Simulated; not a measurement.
**SiC/GaN/Mg: a contact from a semiconductor to a metal**

Wanted: barrier heights, local density of states and T(E) for SiC/GaN/Mg. The semiconductor is SiC zinc blende(111), undoped, with its far face capped by hydrogen, and the metal is Mg hcp(0001), with GaN wurtzite(0001) between them (whole bilayers). After relaxation the nearest pair at the metal is Mg–Ga at 2.99 Å, at a slant. The common net has a side of 3.097 Å, which strains the semiconductor by +0.0 %, the layer between by -3.8 % and the metal by -2.9 %, against typed lattice constants near PBE's. The first steps treat the bulk crystals alone.

Calculated with an electronic-structure code; PBE DFT, plane waves, PAW files, in the first sound run; inputs show where later runs differ.

## Step 1: The structure

The structure is cubic, space group F-43m (No. 216). The conventional cell has a = 4.380 Å, b = 4.380 Å, c = 4.380 Å, α = 90.00°, β = 90.00°, γ = 90.00°. Nearest to Si lie 4 C at 1.90 Å. Nearest to C lie 4 Si at 1.90 Å. Farther neighbours are not listed.

## Step 2: Layer spacing of the electrode, 6 atoms, electrode SiC zinc blende(111)

The electrode is held to the junction's net and relaxed along the normal; its spacing is used for the ideal lead layers.

File input.yaml:

```yaml
crystal:
  lattice:
    - [3.097, 0.0, 0.0]
    - [-1.5485, 2.6820806755, 0.0]
    - [0.0, 0.0, 7.5866014998]
  atoms:
    - { symbol: Si, position: [0.0, 0.0, 0.0] }
    - { symbol: C, position: [0.0, 0.0, 0.25] }
    - { symbol: Si, position: [0.3333333333, 0.6666666667, 0.3333333333] }
    - { symbol: C, position: [0.3333333333, 0.6666666667, 0.5833333333] }
    - { symbol: Si, position: [0.6666666667, 0.3333333333, 0.6666666667] }
    - { symbol: C, position: [0.6666666667, 0.3333333333, 0.9166666667] }
kpoints:
  mp_grid: { grid: [12, 12, 4] }
scf:
  occupations: { method: fermi_dirac, width: 0.1 }
  max_iter: 150
hamiltonian:
  xc: pbe
relax:
  f_tol: 0.01
  max_steps: 40
  cell: { fix: [a, b, angles] }
```

The run is started by

```sh
dft run input.yaml --threads 4 --pin off --max-ram 16384MiB --backend cpu --events-out ev --progress --plain --runs-dir out
```

The runs that follow: layer spacing of the electrode, 2 atoms, electrode Mg hcp(0001); relaxation; T(E) from the semiconductor into the metal, atomic planes in the barrier 4, gap between the electrodes 7.68 Å; the contact's transmission, atomic planes in the barrier 8, gap between the electrodes 13.03 Å; T(E) from the semiconductor into the metal, atomic planes in the barrier 12, gap between the electrodes 18.39 Å; comparing the runs; the first cell with another functional; A repeat with changed settings: scf.lower_state_search = "off" and basis.ecutrho_ratio = 12. Settings of the main run: atomic planes in the barrier 4, cutoff 420 eV, 12×12×1 k-mesh, Fermi-Dirac occupations, smearing width 0.1 eV, left electrode SiC zinc blende(111), right electrode Mg hcp(0001), barrier GaN wurtzite(0001), barrier faces whole bilayers, net side 3.097 Å, left strain 0, right strain -0.0292, barrier strain -0.0382, gap between the electrodes 7.68 Å, lead length (16.87, 28.72) Å, alignment non-magnetic.

Q: Predict the valence edge of the semiconductor lead against the Fermi level, 4 planes; conduction edge of the semiconductor lead against the Fermi level, 4 planes; valence edge of the semiconductor lead against the Fermi level, 8 planes; and conduction edge of the semiconductor lead against the Fermi level, 8 planes.

The metal's Fermi level lies inside the conduction band of the semiconductor (edges at -1.55 and -0.15 eV), so no Schottky barrier is left for electrons in the semiconductor, and the layer between limits the current. The edges are read from the typed mesh and energy grid, to 0.05 eV at best; the semiconductor's potential still steps by 125 meV a period, so they depend on where the lead is cut. Adding 8 atomic planes to the layer under the metal moves the conduction edge by +0.00 eV, about one grid step or less. LDA moves the edges to -1.50 and -0.15 eV, 1.35 eV apart on the grid against 1.40 eV.

```
valence edge of the semiconductor lead against the Fermi level, 4 planes     : -1.55 eV
conduction edge of the semiconductor lead against the Fermi level, 4 planes  : -0.15 eV
valence edge of the semiconductor lead against the Fermi level, 8 planes     : -1.55 eV
conduction edge of the semiconductor lead against the Fermi level, 8 planes  : -0.15 eV
valence edge of the semiconductor lead against the Fermi level, 12 planes    : -1.55 eV
conduction edge of the semiconductor lead against the Fermi level, 12 planes : -0.15 eV
valence edge of the semiconductor lead against the Fermi level, LDA          : -1.50 eV
conduction edge of the semiconductor lead against the Fermi level, LDA       : -0.15 eV
```

The semiconductor is undoped and only a few nanometres thick, with its far face capped by hydrogen. A semilocal functional narrows gaps, and the two barriers add up to the gap, so their sum is too small. No spin-orbit coupling, phonons, disorder or image charges enter; the interfaces are ordered, one cell wide and lattice-matched by strain. Semilocal gaps are too small, which can bring a band edge of the barrier nearer to the Fermi level than it is.

Measured cost of this study's runs, whether or not they are used above (cutoff 420 eV), all on 4 threads of Arm Neoverse V2, shared host:

| run | level | formula | atoms | k-mesh | wall time |
| --- | --- | --- | --- | --- | --- |
| cell relaxation | PBE | SiC | 6 | 12×12×4 | 5.9 s |
| cell relaxation | PBE | Mg | 2 | 12×12×6 | 2 s |
| relaxation of atoms | PBE | Mg5Ga4Si3HC3N4 | 20 | 8×8×1 | 48 s |
| SCF, transmission and DOS | PBE | Mg12Ga2Si7HC7N2 | 31 | 12×12×1 | 2.9 min |
| SCF, transmission and DOS | PBE | Mg12Ga4Si7HC7N4 | 35 | 12×12×1 | 3.4 min |
| SCF, transmission and DOS | PBE | Mg12Ga6Si7HC7N6 | 39 | 12×12×1 | 4.3 min |
| SCF, transmission and DOS | LDA | Mg12Ga2Si7HC7N2 | 31 | 12×12×1 | 3.2 min |
| SCF, transmission and DOS (altered settings) | PBE | Mg12Ga2Si7HC7N2 | 31 | 12×12×1 | 2.9 min |

[Logs are printed without paths, hosts, clocks, repeated set-up lines and the standing remarks that a program may print on its own settings, such as how far it seeks lower states.]

[Hosts, paths, dates, database ids (printed as entryN), source tags and the programs' standing remarks are cut or masked in the printed files.]
